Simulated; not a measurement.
# LaMg (Pm-3m): phonons along a line and the smearing

Wanted: frequencies of LaMg (Pm-3m) solved wavevector by wavevector at several smearings.

Calculated with an electronic-structure code; DFT PBEsol, scalar-relativistic, plane waves, PAW.

### 1. The structure

Symmetry: Pm-3m, No. 221, cubic system. Conventional cell: a = 3.965 Å, b = 3.965 Å, c = 3.965 Å, α = 90.00°, β = 90.00°, γ = 90.00°. Nearest to La lie 8 Mg at 3.43 Å. Nearest to Mg lie 8 La at 3.43 Å. Farther neighbours are not listed.

### 2. Relaxation

The structure is brought to rest under this functional.

The input, input.yaml:

```yaml
crystal:
  lattice:
    - [3.965, 0.0, 0.0]
    - [0.0, 3.965, 0.0]
    - [0.0, 0.0, 3.965]
  atoms:
    - { symbol: La, position: [0.5, 0.5, 0.5] }
    - { symbol: Mg, position: [0.0, 0.0, 0.0] }
kpoints:
  mp_grid: { grid: [8, 8, 8] }
hamiltonian:
  xc: pbesol
scf:
  occupations: { method: gaussian, width: 0.1 }
output:
  forces: true
  stress: true
  eigenvalues: true
relax:
  adjacent_minimum: "off"
  f_tol: 0.005
  max_steps: 80
  cell: { stress_tol: 0.05 }
```

Run with:

```bash
dft run input.yaml --threads 4 --pin off --max-ram 8192MiB --backend cpu --events-out ev --progress --plain --runs-dir out
```

Numbers of over 12 decimals in the logs are rounded to 6 here.

The program printed:

```text
[the first part of the log is left out]
  E_xc         = -166.243689
  E_vxc        = -183.388117  (∫ρ·V_xc dr)
  E_paw        = -5609.312123  (= ΣΔE_a)
  E_vpaw       = -91.015185  (= ΣTr[D̂ρ^β])
  E_aug_tail   = 0.000002  (compensation charges beyond the density's cutoff)
  E_ewald      = -1479.396627
  E_core_change = 0.228372  (= ΣΔE_core)
  E_smearing   = -0.014692  (= −TS)
  E_closure    = 0.000000  (closes the sum)
  Σ components = -8073.504861   (vs F -8073.504861, Δ=0.00e0)
--- Forces (eV/Å), atoms counted from 1 ---
  atom   1  La     0.00000000     0.00000000     0.00000000
  atom   2  Mg    -0.00000000    -0.00000000    -0.00000000
  max |Σ_I F_I| component: 1.64e-31 eV/Å
--- Stress (GPa, compression-positive) ---
        0.013470      -0.000000      -0.000000
       -0.000000       0.013470      -0.000000
       -0.000000      -0.000000       0.013470
  P = ⅓ Tr σ = 0.0135 GPa (0.135 kbar)
--- Band table (eV; the first three rows and the last of 35) ---
  k-point 0: bands = ["-66.3089", "-33.2533", "-33.2533", "-33.2533", "-24.0008", "-7.4391", "-7.4391", "-7.4391", "3.9351", "8.1694", "8.1694", "10.4701", "10.4701", "10.4701", "10.5426"]
  k-point 1: bands = ["-66.3089", "-33.2535", "-33.2533", "-33.2533", "-23.9947", "-7.5288", "-7.4313", "-7.4313", "4.1585", "8.2576", "8.2906", "10.3818", "10.4581", "10.4581", "10.5123"]
  k-point 2: bands = ["-66.3089", "-33.2541", "-33.2533", "-33.2533", "-23.9799", "-7.7367", "-7.4122", "-7.4122", "4.7641", "8.3194", "8.4998", "10.2544", "10.3922", "10.3922", "10.4169"]
  k-point 34: bands = ["-66.3088", "-33.2545", "-33.2545", "-33.2545", "-23.8803", "-7.8390", "-7.8390", "-7.8390", "7.1897", "7.1897", "7.1897", "9.1068", "10.5518", "10.5518", "10.5518"]
--- Relaxed structure (3 steps of the walk, 3 accepted, 1 SCFs on fresh bases) ---
  F+E_penalty+E_count = -8073.50486106 eV   max|allowed force component| = 8.217e-32 eV/Å   (the final SCF, on the basis selected at the relaxed cell)
  cell:  # Å, volume = 59.7886 Å³
    - [3.910264, 0, 0]
    - [0, 3.910264, 0.0]
    - [0, 0.0, 3.910264]
  atoms:
    - { symbol: La, position: [0.5, 0.5, 0.5] }
    - { symbol: Mg, position: [0, 0, 0] }
```

Wall time 2.9 s (4 threads of Arm Neoverse V1, shared host); peak memory 0.37 GiB.

The steps of the relaxation:

```
step  energy less that of the first step (eV)  largest force component (eV/Å)  pressure (GPa)  volume (Å³)
   1                                   0.0000                          0.0000           -1.39        62.33
   2                                  -0.0110                          0.0000           -0.25        60.23
   3                                  -0.0113                          0.0000            0.01        59.79
   4                                  -0.0113                          0.0000            0.01        59.79
```

The log counts 1 steps on a newly chosen plane-wave basis, not all of them marked here; energy and pressure can jump at such steps.

```
conventional cell, symmetrised  before  after  change
                         a (Å)   3.965  3.910  -1.4 %
                         b (Å)   3.965  3.910  -1.4 %
                         c (Å)   3.965  3.910  -1.4 %
              volume (Å³/atom)   31.17  29.89  -4.1 %
```

Final coordinates:

```xyz
2
Lattice="3.9103 0.0000 0.0000 0.0000 3.9103 0.0000 0.0000 0.0000 3.9103" Properties=species:S:1:pos:R:3 pbc="T T T"
La    1.9551    1.9551    1.9551
Mg    0.0000    0.0000    0.0000
```

This step gave:

```yaml
pressure: 0.01347 GPa
volume_per_atom: 29.89 Å³
metallic_on_mesh: yes
gap_on_the_k_mesh: 0 eV
```

The largest force is now zero by symmetry and the largest stress component 0.013 GPa, small enough for phonons.

### 3. Wavevectors along a line: Fermi–Dirac smearing of 0.1 eV

Each wavevector is solved by itself, so no interpolation smooths a dip of the branch.

The input, input.yaml:

```yaml
crystal:
  lattice:
    - [3.9102643575, 0.0, 0.0]
    - [0.0, 3.9102643575, 0.0]
    - [0.0, 0.0, 3.9102643575]
  atoms:
    - { symbol: La, position: [0.5, 0.5, 0.5] }
    - { symbol: Mg, position: [0.0, 0.0, 0.0] }
kpoints:
  mp_grid: { grid: [12, 12, 12] }
hamiltonian:
  xc: pbesol
scf:
  occupations: { method: fermi_dirac, width: 0.1 }
output:
  eigenvalues: true
phonons:
  method: dfpt
  qpoints:
    - [0, 0, 0]
    - [0.0, 0.083333333, 0.0]
    - [0.0, 0.166666667, 0.0]
    - [0.0, 0.25, 0.0]
    - [0.0, 0.333333333, 0.0]
    - [0.0, 0.416666667, 0.0]
    - [0.0, 0.5, 0.0]
```

The program printed:

```text
The run solves and reports these wavevectors of phonons.qpoints, in the list's order, at another value: [0.0, 0.083333333, 0.0] as [0.0, 0.083333, 0.0], [0.0, 0.166666667, 0.0] as [0.0, 0.166667, 0.0], [0.0, 0.333333333, 0.0] as [0.0, 0.333333, 0.0], [0.0, 0.416666667, 0.0] as [0.0, 0.416667, 0.0].
[...]
Crystal: 2 atoms, lattice volume = 59.789 Å³
Basis set: ecut = 420 eV, 1189 PW (Γ), exchange–correlation on 54×54×54 points (8 copies of the dense FFT grid, shifted against one another)
Bands: 15, of which v1, the nominal top of the filled ones, is band 11 counted from 1 (10 counted from 0)
Symmetry: 48 space group operations
k-points: 84 of 1728
[...]
SCF iter   1: F=—  HF=-8073.547734 eV  |F-HF|=—  |Δ(HF+E_count)|=         —  Δρ=2.15e-3  dr2=1.19e-3  ethr=1.77e-3  ⟨swp⟩=3.8  Hψ=5446  notcnv=0
[...]
SCF iter   9: F=-8073.547152 eV  HF=-8073.547152 eV  |F-HF|=9.09e-13  |Δ(HF+E_count)|=  5.46e-12  Δρ=2.53e-8  dr2=4.11e-13  ethr=1.00e-12  ⟨swp⟩=5.6  Hψ=5488  notcnv=0
SCF 1 converged in 9 iterations: F = -8073.547152 eV  dr2 = 4.11e-13
[...]
NSCF: frozen V_eff on 84 k-points
WARN: eigensolver did not converge in 2 slots of this pass, the one above among them; of largest residual over every band (k=50): 1 band(s) unlocked (lowest unlocked band 14, counted from 0; max residual 1.95e-5 eV among the unlocked bands, 1.95e-5 eV over every band); of lowest unlocked band (k=31): band 14
[...]
DFPT response loops at q = (0, 0, 0) (fractional): preconditioner auto → Kerker (q_TF=auto, 2.292 Å⁻¹) (partly filled bands, converged f_vac=0.000); β = 1.00, the filter's whole step (`scf.mixing.beta` (0.50) is not read by the response loops under this deck's `scf.mixing.preconditioner`; to damp them name `kerker` or `kerker_dos`, under which they read `scf.mixing.beta`, and type it under 1.00, their step now; both keys bind the ground state too); Broyden in place of MSR1
[...]
SCF converged after 9 iterations
Free energy (F): -8073.547152 eV
[...]
Internal energy: -8073.482997 eV  (E = F + TS)
E sigma→0 (E₀):  -8073.515074 eV
Entropy (-TS):   -0.064155 eV (-32.077 meV/atom)
Fermi energy:    8.770509 eV
[...]
--- Band table (eV; the first three rows and the last of 84) ---
  k-point 0: bands = [... 7 lower, -7.4432, 3.9364, 8.1672, 8.1672, 10.4670, 10.4670, 10.4670, 10.5396]
  k-point 1: bands = [... 7 lower, -7.4396, 4.0373, 8.2068, 8.2275, 10.4263, 10.4622, 10.4622, 10.5263]
  k-point 2: bands = [... 7 lower, -7.4297, 4.3254, 8.3215, 8.3454, 10.3221, 10.4424, 10.4424, 10.4852]
  k-point 83: bands = [... 7 lower, -7.8430, 7.1895, 7.1895, 7.1895, 9.1082, 10.5484, 10.5484, 10.5484]
--- Phonons (Γ-DFPT): 2 representative perturbations + reference (Σ response iterations 7) ---
  ASR residual: 3.107e-4 → 0.000e0 eV/Å²; symmetrization residual: 1.707e-6 eV/Å²
  ASR residual per site (eV/Å²): 3.11e-4 8.13e-6
  Γ frequencies (cm⁻¹): 0.00 0.00 0.00 203.26 203.26 203.26
  non-analytic LO–TO correction: not included (Born effective charges unavailable; polar crystals: no LO–TO splitting at Γ)
--- Phonons (arbitrary-q DFPT): 7 explicit q-points ---
  q = [0, 0, 0] (of the zone-centre solve; hermiticity 1.09e-6, symmetrization 4.94e-12): -0.00 0.00 0.00 203.26 203.26 203.26
  q = [0, 0.083333, 0] (4 solved perturbations in 1848 linear systems a pass and spin channel, the states on 588 of 1728 k-point pairs; hermiticity 9.73e-7, symmetrization 1.62e-10): 20.61 20.61 22.62 201.81 202.88 202.88
[...]
sum rule: each row above includes the acoustic sum rule's correction from the zone centre's row sums; it moved no ω² by more than (0.78 cm⁻¹)²
```

Wall time 4.6 min (4 threads); peak memory 1.6 GiB; 18 min of CPU time.

Each wavevector solved by linear response. The frequency by |q| along the line:

```
|q| along the line (Å⁻¹)  mode 1 (cm⁻¹)  mode 2 (cm⁻¹)  mode 3 (cm⁻¹)  mode 4 (cm⁻¹)  mode 5 = mode 6 (cm⁻¹)
                   0.000              0              0              0            203                     203
                   0.134           20.6           20.6           22.6            202                     203
                   0.268           40.1           40.1           43.1            197                     202
                   0.402           57.6           57.6           58.8            190                     200
                   0.536           69.6           72.0           72.0            180                     198
                   0.669           77.7           81.8           81.8            171                     195
                   0.803           81.0           85.4           85.4            168                     195
```

### 4. Wavevectors along a line: Fermi–Dirac smearing of 0.25 eV

Each wavevector is solved by itself, so no interpolation smooths a dip of the branch.

Edit input.yaml of step 3 so:

```diff
@@ -13,3 +13,3 @@
 scf:
-  occupations: { method: fermi_dirac, width: 0.1 }
+  occupations: { method: fermi_dirac, width: 0.25 }
 output:
```

Wider smearing eases the sum over k-points of a metal but moves the result away from its zero-temperature value.

The program printed:

```text
band count auto-derived: 16 (N_el = 21.0; filled up to band 11; 15 by the electrons, moments and atoms)
[...]
Crystal: 2 atoms, lattice volume = 59.789 Å³
Basis set: ecut = 420 eV, 1189 PW (Γ), exchange–correlation on 54×54×54 points (8 copies of the dense FFT grid, shifted against one another)
Bands: 16, of which v1, the nominal top of the filled ones, is band 11 counted from 1 (10 counted from 0)
Symmetry: 48 space group operations
k-points: 84 of 1728
[...]
SCF iter   1: F=—  HF=-8073.724724 eV  |F-HF|=—  |Δ(HF+E_count)|=         —  Δρ=3.82e-3  dr2=8.87e-3  ethr=1.77e-3  ⟨swp⟩=6.4  Hψ=24725  notcnv=0  defer=120
automatic band count: the SCF goes on with 21 bands, as 16 were too few: the levels above may hold too much charge
[...]
SCF iter   2: F=—  HF=-8073.721597 eV  |F-HF|=—  |Δ(HF+E_count)|=   3.13e-3  Δρ=1.27e-3  dr2=8.54e-4  ethr=4.23e-5  ⟨swp⟩=2.3  Hψ=3519  notcnv=0  defer=127
[...]
SCF iter   9: F=-8073.721419 eV  HF=-8073.721419 eV  |F-HF|=0.00e0  |Δ(HF+E_count)|=  8.19e-12  Δρ=4.54e-8  dr2=1.68e-12  ethr=1.00e-12  ⟨swp⟩=10.8  Hψ=10341  notcnv=0
SCF 1 converged in 9 iterations: F = -8073.721419 eV  dr2 = 1.68e-12
[...]
WARN: eigensolver did not converge (k=81): 1 band(s) unlocked after 20 sweeps at ethr=1.60e-12 eV (storage-precision floor; scheduled 1.00e-12 eV) (lowest unlocked band 30, counted from 0; max residual 3.45e-6 eV among the unlocked bands, 3.45e-6 eV over every band; other slots of this pass that fall short are told together in one closing line; warning suppressed until the next SCF loop or pass starts)
[...]
SCF converged after 9 iterations
Free energy (F): -8073.721419 eV
[...]
Internal energy: -8073.292863 eV  (E = F + TS)
E sigma→0 (E₀):  -8073.507141 eV
Entropy (-TS):   -0.428557 eV (-214.278 meV/atom)
Fermi energy:    8.804146 eV
[...]
--- Band table (eV; the first three rows and the last of 84) ---
  k-point 0: bands = [... 7 lower, -7.3864, 3.9345, 8.1807, 8.1807, 10.5664, 10.5664, 10.5664, 10.6490, ... 16 higher]
  k-point 1: bands = [... 7 lower, -7.3827, 4.0356, 8.2206, 8.2408, 10.5236, 10.5598, 10.5598, 10.6349, ... 16 higher]
  k-point 2: bands = [... 7 lower, -7.3728, 4.3241, 8.3361, 8.3576, 10.4147, 10.5320, 10.5320, 10.5913, ... 16 higher]
  k-point 83: bands = [... 7 lower, -7.7887, 7.1940, 7.1940, 7.1940, 9.1371, 10.6567, 10.6567, 10.6567, ... 16 higher]
[...]
ASR residual: 8.354e-4 → 0.000e0 eV/Å²; symmetrization residual: 3.667e-7 eV/Å²
  ASR residual per site (eV/Å²): 8.35e-4 1.03e-5
  Γ frequencies (cm⁻¹): 0.00 0.00 0.00 202.92 202.92 202.92
[...]
--- Phonons (arbitrary-q DFPT): 7 explicit q-points ---
[...]
```

Wall time 6.8 min (4 threads); peak memory 2.2 GiB; 27 min of CPU time.

Each wavevector solved by linear response. The frequency by |q| along the line:

```
|q| along the line (Å⁻¹)  mode 1 = mode 2 (cm⁻¹)  mode 3 (cm⁻¹)  mode 4 (cm⁻¹)  mode 5 = mode 6 (cm⁻¹)
                   0.000                       0              0            203                     203
                   0.134                    19.9           21.9            201                     202
                   0.268                    38.8           42.1            196                     201
                   0.402                    55.6           58.9            188                     199
                   0.536                    69.4           72.2            179                     197
                   0.669                    78.7           81.8            171                     195
                   0.803                    82.0           85.6            168                     194
```

Against step 3 (now smearing width 0.25 eV), the free energy moves by -87.1 meV an atom.

### 5. Wavevectors along a line: Fermi–Dirac smearing of 0.04 eV

Each wavevector is solved by itself, so no interpolation smooths a dip of the branch.

Edit input.yaml of step 4 so:

```diff
@@ -13,3 +13,3 @@
 scf:
-  occupations: { method: fermi_dirac, width: 0.25 }
+  occupations: { method: fermi_dirac, width: 0.04 }
 output:
```

Narrower smearing comes nearer the zero-temperature value but asks more of the mesh.

The program printed:

```text
[...]
Crystal: 2 atoms, lattice volume = 59.789 Å³
Basis set: ecut = 420 eV, 1189 PW (Γ), exchange–correlation on 54×54×54 points (8 copies of the dense FFT grid, shifted against one another)
Bands: 15, of which v1, the nominal top of the filled ones, is band 11 counted from 1 (10 counted from 0)
Symmetry: 48 space group operations
k-points: 84 of 1728
[...]
SCF iter   1: F=—  HF=-8073.520888 eV  |F-HF|=—  |Δ(HF+E_count)|=         —  Δρ=2.15e-3  dr2=1.14e-3  ethr=1.77e-3  ⟨swp⟩=3.9  Hψ=5539  notcnv=0
[...]
SCF iter   9: F=-8073.520349 eV  HF=-8073.520349 eV  |F-HF|=5.46e-12  |Δ(HF+E_count)|=    0.00e0  Δρ=2.59e-8  dr2=3.90e-13  ethr=1.00e-12  ⟨swp⟩=5.7  Hψ=5380  notcnv=0
SCF 1 converged in 9 iterations: F = -8073.520349 eV  dr2 = 3.90e-13
[...]
SCF converged after 9 iterations
Free energy (F): -8073.520349 eV
[...]
Internal energy: -8073.509503 eV  (E = F + TS)
E sigma→0 (E₀):  -8073.514926 eV
Entropy (-TS):   -0.010846 eV (-5.423 meV/atom)
Fermi energy:    8.758949 eV
[...]
--- Band table (eV; the first three rows and the last of 84) ---
  k-point 0: bands = [... 7 lower, -7.4506, 3.9373, 8.1648, 8.1648, 10.4569, 10.4569, 10.4569, 10.5288]
  k-point 1: bands = [... 7 lower, -7.4470, 4.0381, 8.2043, 8.2251, 10.4165, 10.4523, 10.4523, 10.5155]
  k-point 2: bands = [... 7 lower, -7.4371, 4.3262, 8.3189, 8.3434, 10.3126, 10.4331, 10.4331, 10.4746]
  k-point 83: bands = [... 7 lower, -7.8501, 7.1890, 7.1890, 7.1890, 9.1063, 10.5374, 10.5374, 10.5374]
[...]
ASR residual: 6.410e-6 → 0.000e0 eV/Å²; symmetrization residual: 1.694e-6 eV/Å²
  ASR residual per site (eV/Å²): 6.41e-6 5.88e-6
  Γ frequencies (cm⁻¹): 0.00 0.00 0.00 203.83 203.83 203.83
[...]
--- Phonons (arbitrary-q DFPT): 7 explicit q-points ---
[...]
```

Elapsed: 4.5 min, on 4 threads; peak memory 1.5 GiB; 17 min of CPU time.

Each wavevector solved by linear response. The frequency by |q| along the line:

```
|q| along the line (Å⁻¹)  mode 1 (cm⁻¹)  mode 2 (cm⁻¹)  mode 3 (cm⁻¹)  mode 4 (cm⁻¹)  mode 5 = mode 6 (cm⁻¹)
                   0.000              0              0              0            204                     204
                   0.134           20.8           20.8           22.6            202                     203
                   0.268           40.5           40.5           43.0            199                     202
                   0.402           58.2           58.2           58.2            191                     200
                   0.536           66.5           72.5           72.5            180                     198
                   0.669           74.5           81.9           81.9            170                     196
                   0.803           78.2           85.1           85.1            165                     195
```

Against step 3 (now smearing width 0.04 eV), the free energy moves by +13.4 meV an atom.

(Continued in part 2 of 2.)

[Logs are printed without paths, hosts, clocks, repeated set-up lines and the standing remarks that a program may print on its own settings, such as how far it seeks lower states.]

[Hosts, paths, dates, database ids (printed as entryN), source tags and the programs' standing remarks are cut or masked in the printed files.]
